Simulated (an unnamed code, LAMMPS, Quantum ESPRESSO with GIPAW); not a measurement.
# Hf2Si11O26: from melt to NMR spectrum, part 2 of 3

LAMMPS, the unnamed code and Quantum ESPRESSO with GIPAW; PBE.

So far: Making the glass; Relaxing the model.

## (3) Electric field gradients

Quadrupolar couplings follow from the ground-state density, with its shape near the nuclei restored by PAW, so they come from a single point.

This step: DFT, PBE, plane waves, PAW, scalar-relativistic, field gradients; PAW set soft_1, on the relaxed atoms.

Contents of input.yaml:

```yaml
crystal:
  lattice:
    - [7.88857837, -0.3149111, -0.39109623]
    - [-0.3149111, 8.61925339, 0.13262619]
    - [-0.39109623, 0.13262619, 8.18897412]
  atoms:
    - { symbol: Hf, position: [0.44994495, 0.66085851, 0.76136844] }
    - { symbol: Hf, position: [0.12209083, 0.75911594, 0.48425263] }
[... 31 atom lines left out ...]
    - { symbol: O, position: [0.4510934, 0.45807676, 0.2978717] }
    - { symbol: O, position: [0.12316575, 0.19070803, 0.76297903] }
    - { symbol: O, position: [0.79371512, 0.09312988, 0.70416512] }
    - { symbol: O, position: [0.80037548, 0.27959414, 0.32784203] }
    - { symbol: O, position: [0.37141444, 0.27884269, 0.56814069] }
    - { symbol: O, position: [0.9382191, 0.5978343, 0.40061978] }
  symmetry: { detect: false }
kpoints:
  mp_grid: { grid: [2, 2, 2] }
scf:
  occupations: { method: fixed }
hamiltonian:
  xc: pbe
  pseudopotentials: { kind: paw, frozen_core: stored, paw: { folder: soft_1 } }
output:
  forces: true
  stress: true
  efg: { quadrupole_moments_barn: { Hf: 3.365, O: -0.02558 } }
  write_density: true
  write_potential: true
  elf: true
  volumetric_format: npy
```

On the command line:

```console
dft run input.yaml --threads 4 --pin off --max-ram 16384MiB --backend cpu --events-out ev --progress --plain --runs-dir out
```

The log of the run:

```text
[... set-up, SCF cycles and energies left out ...]
--- PAW observables at the nuclei: V_zz in 10²¹ V/m², potentials from the cell's mean, atoms counted from 1 ---
  atom   1  Hf V_zz =   +39.356790   η = 0.1844   by run symmetry: not_imposed   C_q = +3202.2785 MHz
            electrostatic potential = -14173.212290 V   contact ρ = none
  atom   2  Hf V_zz =   +45.445762   η = 0.4127   by run symmetry: not_imposed   C_q = +3697.7098 MHz
            electrostatic potential = -14173.118602 V   contact ρ = none
  atom   3  Si V_zz =    +1.633751   η = 0.9920   by run symmetry: not_imposed
            electrostatic potential = -1354.338057 V   contact ρ = none
  atom   4  Si V_zz =    +0.687237   η = 0.4881   by run symmetry: not_imposed
            electrostatic potential = -1354.710094 V   contact ρ = none
  atom   5  Si V_zz =    +0.901208   η = 0.6958   by run symmetry: not_imposed
            electrostatic potential = -1354.238815 V   contact ρ = none
  atom   6  Si V_zz =    -1.767026   η = 0.9039   by run symmetry: not_imposed
            electrostatic potential = -1354.943800 V   contact ρ = none
  atom   7  Si V_zz =    -2.406520   η = 0.5590   by run symmetry: not_imposed
            electrostatic potential = -1354.741847 V   contact ρ = none
  atom   8  Si V_zz =    +3.237160   η = 0.1907   by run symmetry: not_imposed
            electrostatic potential = -1354.519352 V   contact ρ = none
  atom   9  Si V_zz =    +1.702671   η = 0.4036   by run symmetry: not_imposed
            electrostatic potential = -1354.893504 V   contact ρ = none
  atom  10  Si V_zz =    +2.533385   η = 0.9555   by run symmetry: not_imposed
            electrostatic potential = -1354.273054 V   contact ρ = none
  atom  11  Si V_zz =    -1.108933   η = 0.6568   by run symmetry: not_imposed
            electrostatic potential = -1354.943783 V   contact ρ = none
  atom  12  Si V_zz =    -3.207063   η = 0.7070   by run symmetry: not_imposed
            electrostatic potential = -1354.925062 V   contact ρ = none
  atom  13  Si V_zz =    +1.407735   η = 0.7938   by run symmetry: not_imposed
            electrostatic potential = -1354.876087 V   contact ρ = none
  atom  14  O  V_zz =    +7.337169   η = 0.2535   by run symmetry: not_imposed   C_q = -4.5382 MHz
            electrostatic potential = -619.309795 V   contact ρ = none
  atom  15  O  V_zz =   +10.694340   η = 0.0419   by run symmetry: not_imposed   C_q = -6.6147 MHz
            electrostatic potential = -618.934529 V   contact ρ = none
  atom  16  O  V_zz =    +9.309094   η = 0.3842   by run symmetry: not_imposed   C_q = -5.7579 MHz
            electrostatic potential = -619.313618 V   contact ρ = none
  atom  17  O  V_zz =    +5.952202   η = 0.5804   by run symmetry: not_imposed   C_q = -3.6816 MHz
            electrostatic potential = -619.214317 V   contact ρ = none
  atom  18  O  V_zz =    +8.963599   η = 0.4301   by run symmetry: not_imposed   C_q = -5.5442 MHz
            electrostatic potential = -619.415023 V   contact ρ = none
  atom  19  O  V_zz =    +6.273093   η = 0.3772   by run symmetry: not_imposed   C_q = -3.8800 MHz
            electrostatic potential = -619.934690 V   contact ρ = none
  atom  20  O  V_zz =   +11.194434   η = 0.0268   by run symmetry: not_imposed   C_q = -6.9240 MHz
            electrostatic potential = -619.304890 V   contact ρ = none
  atom  21  O  V_zz =    +7.569283   η = 0.4043   by run symmetry: not_imposed   C_q = -4.6818 MHz
            electrostatic potential = -620.192832 V   contact ρ = none
  atom  22  O  V_zz =   +10.082114   η = 0.2189   by run symmetry: not_imposed   C_q = -6.2360 MHz
            electrostatic potential = -619.451711 V   contact ρ = none
  atom  23  O  V_zz =    +8.665419   η = 0.2645   by run symmetry: not_imposed   C_q = -5.3597 MHz
            electrostatic potential = -619.641674 V   contact ρ = none
  atom  24  O  V_zz =    -8.931930   η = 0.8072   by run symmetry: not_imposed   C_q = +5.5246 MHz
            electrostatic potential = -618.180529 V   contact ρ = none
  atom  25  O  V_zz =    +8.727435   η = 0.5737   by run symmetry: not_imposed   C_q = -5.3981 MHz
[...]
atom  26  O  V_zz =    +9.729898   η = 0.2401   by run symmetry: not_imposed   C_q = -6.0182 MHz
[...]
atom  27  O  V_zz =   +11.308665   η = 0.1429   by run symmetry: not_imposed   C_q = -6.9947 MHz
[...]
atom  28  O  V_zz =    -6.888101   η = 0.8120   by run symmetry: not_imposed   C_q = +4.2604 MHz
[...]
atom  29  O  V_zz =    +6.283029   η = 0.2319   by run symmetry: not_imposed   C_q = -3.8862 MHz
[...]
atom  30  O  V_zz =    +6.093240   η = 0.5201   by run symmetry: not_imposed   C_q = -3.7688 MHz
[...]
atom  31  O  V_zz =   +10.109926   η = 0.2570   by run symmetry: not_imposed   C_q = -6.2532 MHz
[...]
atom  32  O  V_zz =    +9.105657   η = 0.4086   by run symmetry: not_imposed   C_q = -5.6320 MHz
            electrostatic potential = -619.606242 V   contact ρ = none
  atom  33  O  V_zz =    +9.766527   η = 0.2408   by run symmetry: not_imposed   C_q = -6.0408 MHz
            electrostatic potential = -619.172355 V   contact ρ = none
  atom  34  O  V_zz =   +11.111025   η = 0.1522   by run symmetry: not_imposed   C_q = -6.8724 MHz
            electrostatic potential = -619.009182 V   contact ρ = none
  atom  35  O  V_zz =   +10.375341   η = 0.2783   by run symmetry: not_imposed   C_q = -6.4174 MHz
            electrostatic potential = -619.460436 V   contact ρ = none
  atom  36  O  V_zz =    +9.966315   η = 0.1134   by run symmetry: not_imposed   C_q = -6.1644 MHz
            electrostatic potential = -619.205552 V   contact ρ = none
  atom  37  O  V_zz =   +11.185962   η = 0.1812   by run symmetry: not_imposed   C_q = -6.9188 MHz
            electrostatic potential = -619.365484 V   contact ρ = none
  atom  38  O  V_zz =   +10.917626   η = 0.1101   by run symmetry: not_imposed   C_q = -6.7528 MHz
            electrostatic potential = -619.186771 V   contact ρ = none
  atom  39  O  V_zz =    +7.232739   η = 0.4880   by run symmetry: not_imposed   C_q = -4.4736 MHz
            electrostatic potential = -620.142584 V   contact ρ = none
--- Band table (eV; the first three rows and the last of 8) ---
[...]
```

Run time: 35 s. Hardware: 4 threads of Arm Neoverse V1, shared host; peak memory 2.1 GiB.

The largest coupling is 3697.7 MHz, on Hf2 (Hf[6]).

Electrostatic potential energy in the bc plane at fractional x = 0.432, with atoms of Hf and Si and O within 0.2 Å of it. With pseudopotentials it is smooth inside the atoms' cores, unlike the true potential.

Values in eV, 12 rows by 16 columns, each cell a mean:
```
  2 -18 -23 -14  -7 -17  -3   6   5 -10 -22  -3   8   9   9   9
-12 -30 -15   5   8  10  10   8   3  -7 -17 -13   0   6   9  10
 -4 -22  -7   7   9  10  10   7  -2 -25 -22 -27 -12   4   9  10
  8   4   3   6   8  10  10   7   0 -17 -26 -25  -7   5   9  10
  9   6   5   3 -13  -2   8   7   6   2  -2  -1   4   8  10  10
 10   9   9   6 -11  -5   1   1   5   7   7   8   8   9  10  10
 10  10  10  10   8   3  -6  -6   3   8   9  10   9  10  10  10
 10  10  10  10   9   6  -7 -20  -2   9  10  10  10  10  10  10
 10  10  10  10   9   8 -15 -32 -15   8  10  10  10  10  10  11
  9   8   6   7   8   8   0 -14  -6   5   9  10  11  11  10  10
  5  -9 -17  -7   3  -1  -9 -29 -25  -4   2   9  11  10  10   9
 -2 -27 -14 -25 -21 -31 -20 -14 -11 -24 -30  -7  10  10  10   8
```
Columns run along b (8.6 Å; values clipped at the 3rd and 97th percentile), rows up along c (8.2 Å). Atoms in or near the plane, at fractional coordinates: Hf at (0.66, 0.76), Si at (0.14, 0.02), O at (0.64, 0.00), O at (0.08, 0.83), O at (0.33, 0.01), O at (0.46, 0.30).

ELF in the bc plane at fractional x = 0.432, with atoms of Hf and Si and O within 0.2 Å of it. It is the smooth field of the valence electrons, not physical close to the nuclei.

Values, 12 rows by 16 columns, each cell a mean:
```
0.51 0.64 0.48 0.32 0.70 0.77 0.73 0.23 0.37 0.70 0.69 0.69 0.37 0.05 0.02 0.22
0.81 0.63 0.76 0.35 0.16 0.37 0.25 0.05 0.08 0.29 0.44 0.34 0.08 0.01 0.06 0.55
0.77 0.73 0.74 0.34 0.03 0.02 0.02 0.06 0.11 0.66 0.84 0.81 0.31 0.05 0.04 0.33
0.23 0.42 0.31 0.20 0.40 0.38 0.09 0.03 0.06 0.41 0.73 0.66 0.20 0.21 0.13 0.03
0.04 0.07 0.23 0.66 0.83 0.80 0.40 0.06 0.21 0.32 0.25 0.12 0.11 0.27 0.11 0.02
0.05 0.04 0.25 0.72 0.82 0.75 0.42 0.14 0.39 0.64 0.58 0.19 0.04 0.06 0.03 0.02
0.01 0.01 0.08 0.35 0.42 0.31 0.27 0.34 0.21 0.24 0.31 0.14 0.01 0.01 0.00 0.01
0.00 0.00 0.00 0.02 0.06 0.35 0.73 0.76 0.67 0.25 0.03 0.01 0.00 0.00 0.00 0.00
0.02 0.03 0.02 0.01 0.06 0.49 0.77 0.58 0.79 0.50 0.07 0.00 0.00 0.00 0.00 0.00
0.07 0.12 0.11 0.05 0.06 0.16 0.48 0.72 0.60 0.22 0.09 0.07 0.02 0.00 0.00 0.02
0.14 0.22 0.17 0.25 0.55 0.61 0.51 0.22 0.30 0.59 0.65 0.58 0.26 0.02 0.01 0.04
0.14 0.14 0.22 0.49 0.78 0.55 0.78 0.37 0.56 0.74 0.60 0.82 0.53 0.07 0.01 0.04
```
Columns run along b (8.6 Å), rows up along c (8.2 Å). Atoms in or near the plane, at fractional coordinates: Hf at (0.66, 0.76), Si at (0.14, 0.02), O at (0.64, 0.00), O at (0.08, 0.83), O at (0.33, 0.01), O at (0.46, 0.30).

## (4) The SCF step for GIPAW

The magnetic response is built on the occupied wave functions of its own program, converged tightly since errors pass straight into the currents. One k-point at (¼, ¼, ¼) stands for the zone, which converges faster than Γ at the same cost.

A patched development version of Quantum ESPRESSO. The PAW files were made with ld1.x from the pslibrary 1.0.0 recipes, with GIPAW reconstruction switched on.

Contents of scf.in:

```
&control
  calculation = 'scf'
  prefix = 'x'
  outdir = './tmp/'
  pseudo_dir = './'
/
&system
  ibrav = 0
  nat = 39
  ntyp = 3
  ecutwfc = 50
  ecutrho = 330
  nbnd = 112
  nosym = .true.
/
&electrons
  conv_thr = 1.0d-09
  mixing_beta = 0.7
  electron_maxstep = 100
/
ATOMIC_SPECIES
  Hf 178.490 Hf.pbe-spn-kjpaw_psl.1.0.0-gipaw.UPF
  Si 28.085 Si.pbe-n-kjpaw_psl.1.0.0-gipaw.UPF
  O 15.999 O.pbe-n-kjpaw_psl.1.0.0-gipaw.UPF
CELL_PARAMETERS angstrom
  7.88857837 -0.31491110 -0.39109623
  -0.31491110 8.61925339 0.13262619
  -0.39109623 0.13262619 8.18897412
ATOMIC_POSITIONS crystal
  Hf 0.44994495 0.66085851 0.76136844
  Hf 0.12209083 0.75911594 0.48425263
  Si 0.31794628 0.41745152 0.43558900
  Si 0.43331752 0.14292031 0.01957606
  Si 0.77293307 0.10342236 0.25876081
  Si 0.49852317 0.48398137 0.10828969
  Si 0.28120594 0.12868206 0.67133568
  Si 0.02239712 0.76723647 0.82765062
  Si 0.10443534 0.96826832 0.13372666
  Si 0.74943034 0.93481647 0.60425302
  Si 0.78126172 0.48139165 0.92161571
  Si 0.93939859 0.41011244 0.41467565
  Si 0.92903718 0.24105203 0.74770111
  O 0.58599872 0.83785965 0.67127467
  O 0.73393453 0.97432615 0.40790895
  O 0.86935582 0.31656788 0.91122094
  O 0.19351254 0.72119561 0.75239098
  O 0.12506545 0.36818302 0.35646206
  O 0.43187088 0.63556944 1.00437304
  O 0.94726182 0.05914573 0.18851784
  O 0.22130566 0.98308958 0.55489704
  O 0.41501155 0.08104426 0.83089008
  O 0.92212114 0.37928123 0.61005903
  O 0.91607533 0.82196256 0.64664691
  O 0.70633595 0.49170385 0.09990355
  O 0.93127976 0.62055800 0.91563923
  O 0.61223897 0.09226684 0.11788338
  O 0.31346982 0.58739993 0.53064633
  O 0.62926904 0.51251555 0.77684449
  O 0.14604892 0.82426563 0.25746528
  O 0.27796881 0.07907023 0.12523339
  O 0.42095231 0.33033055 1.00696415
  O 0.04335667 0.91117707 0.94733426
  O 0.45109340 0.45807676 0.29787170
  O 0.12316575 0.19070803 0.76297903
  O 0.79371512 0.09312988 0.70416512
  O 0.80037548 0.27959414 0.32784203
  O 0.37141444 0.27884269 0.56814069
  O 0.93821910 0.59783430 0.40061978
K_POINTS crystal
  1
  0.25 0.25 0.25 1
```

On the command line:

```console
mpirun -np 4 pw.x -in scf.in > scf.out
```

The log of the run:

```text
bravais-lattice index     =            0
     lattice parameter (alat)  =      14.9374  a.u.
     unit-cell volume          =    3742.3681 (a.u.)^3
     number of atoms/cell      =           39
     number of atomic types    =            3
     number of electrons       =       224.00
     number of Kohn-Sham states=          112
     kinetic-energy cutoff     =      50.0000  Ry
     charge density cutoff     =     330.0000  Ry
     scf convergence threshold =      1.0E-09
     mixing beta               =       0.7000
     number of iterations used =            8  plain     mixing
     Exchange-correlation= SLA-PW-PBX-PBC
                           (   1   4   3   4   0   0   0)
[...]
Hf               12.00   178.49000     Hf( 1.00)
     Si                4.00    28.08500     Si( 1.00)
     O                 6.00    15.99900     O ( 1.00)

     No symmetry found
[...]
number of k points=     1
[...]
Dense  grid:   378801 G-vectors     FFT dimensions: (  90,  96,  90)

     Smooth grid:   178713 G-vectors     FFT dimensions: (  72,  75,  72)

     Check: negative core charge=   -0.000003

     Initial potential from superposition of free atoms

     starting charge     223.9899, renormalised to     224.0000
     Starting wfcs are  168 randomized atomic wfcs

     Self-consistent Calculation

     iteration #  1     ecut=    50.00 Ry     beta= 0.70
     Davidson diagonalization with overlap
     ethr =  1.00E-02,  avg # of iterations =  2.0

     total energy              =   -2984.91301331 Ry
     estimated scf accuracy    <      13.43723323 Ry

     iteration #  2     ecut=    50.00 Ry     beta= 0.70
     Davidson diagonalization with overlap
     ethr =  6.00E-03,  avg # of iterations =  7.0

     total energy              =   -2993.07341189 Ry
     estimated scf accuracy    <       4.83803141 Ry

     iteration #  3     ecut=    50.00 Ry     beta= 0.70
     Davidson diagonalization with overlap
     ethr =  2.16E-03,  avg # of iterations =  2.0

     total energy              =   -2992.83668249 Ry
     estimated scf accuracy    <       1.42409188 Ry

     iteration #  4     ecut=    50.00 Ry     beta= 0.70
     Davidson diagonalization with overlap
     ethr =  6.36E-04,  avg # of iterations =  7.0

     total energy              =   -2993.85479166 Ry
     estimated scf accuracy    <       0.21434023 Ry

     iteration #  5     ecut=    50.00 Ry     beta= 0.70
     Davidson diagonalization with overlap
     ethr =  9.57E-05,  avg # of iterations =  4.0

     total energy              =   -2993.96820156 Ry
     estimated scf accuracy    <       0.01075235 Ry

     iteration #  6     ecut=    50.00 Ry     beta= 0.70
     Davidson diagonalization with overlap
     ethr =  4.80E-06,  avg # of iterations = 15.0

     total energy              =   -2994.00937183 Ry
     estimated scf accuracy    <       0.14742382 Ry

[...]
total energy              =   -2994.01219193 Ry
[...]
iteration # 27     ecut=    50.00 Ry     beta= 0.70
     Davidson diagonalization with overlap
     ethr =  2.08E-12,  avg # of iterations =  6.0

     total energy              =   -2994.01219194 Ry
     estimated scf accuracy    <          2.4E-09 Ry

     iteration # 28     ecut=    50.00 Ry     beta= 0.70
     Davidson diagonalization with overlap
     ethr =  1.07E-12,  avg # of iterations =  2.0

     total energy              =   -2994.01219193 Ry
     estimated scf accuracy    <          1.2E-09 Ry

     iteration # 29     ecut=    50.00 Ry     beta= 0.70
     Davidson diagonalization with overlap
     ethr =  5.37E-13,  avg # of iterations =  4.0

     End of self-consistent calculation
     [one-electron energies left out]

!    total energy              =   -2994.01219194 Ry
     total all-electron energy =    -70612.359607 Ry
     estimated scf accuracy    <          4.5E-11 Ry

     The total energy is the sum of the following terms:
     one-electron contribution =    -680.50093868 Ry
     hartree contribution      =     456.42960429 Ry
     xc contribution           =    -348.93453472 Ry
     ewald contribution        =    -632.43003992 Ry
     one-center paw contrib.   =   -1788.57628290 Ry

     convergence has been achieved in  29 iterations
[...]
JOB DONE.
```

[end of part 2 of 3]

[Banner, clock, file and message-heading lines were taken out of the pw.x and gipaw.x logs.]

[Logs are printed without paths, hosts, clocks, repeated set-up lines and the standing remarks that a program may print on its own settings, such as how far it seeks lower states.]

[Hosts, paths, dates, database ids (printed as entryN), source tags and the programs' standing remarks are cut or masked in the printed files.]

[Where a shifted k mesh is named, it is that of the shielding runs; field gradients and relaxations by the unnamed code can have run on the unshifted mesh.]

[This study's Quantum ESPRESSO runs used a patched development version (8.0dev).]
